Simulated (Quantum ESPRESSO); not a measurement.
# Energy and gap at +3 % biaxial strain: honeycomb BAs, 1 layer

**Set-up.** Quantum ESPRESSO 7.5 driven by ASE, PBE, GBRV ultrasoft, ESM (bc1); atomic heights clamped; cell area 9.918 Å² at zero strain.

| strain (%) | energy (meV a cell) | gap on the mesh (eV) |
| --- | --- | --- |
| −3 | 116.78 | 0.680 |
| −1.5 | 32.16 | 0.719 |
| 0 | 0.00 | 0.753 |
| +1.5 | 13.76 | 0.782 |

To predict: What are energy and gap at +3 %, and how stiff is the sheet?

**Fit.** About zero, E'' = (32.16 + 13.76 − 2 × 0.00)/1.5² = 20.41 meV per %² and E' = (13.76 − 32.16)/3 = −6.13 meV per %. With E = A K ε², where K = (C11 + C22)/2 + C12 (C11 + C12 for a hexagonal sheet), K = 20.41 × 10/(2 × 9.918) × 16.02 = 165 N/m. The parabola gives E(+3 %) = 0.00 + 3 × (−6.13) + 4.5 × 20.41 = 73.4 meV. Continuing the last slope, the gap is 2 × 0.782 − 0.753 = 0.811 eV.

What the calculation gave: E = 67.5 meV and the gap 0.806 eV. The parabola misses by +6.0 meV, too high, since bonds soften under tension. The gap's line misses by +0.005 eV.

Caveats: Clamped heights stiffen sheets with several planes. Semilocal gap, no spin-orbit coupling.

Cost of the run (Quantum ESPRESSO, whole script of 5 runs, PBE, BAs, k-mesh 12×12×1, cutoff 40 Ry): 2.5 min of wall time on 2 MPI ranks of Intel Xeon Platinum 8259CL at 2.50GHz (Skylake/Cascade Lake), shared host.
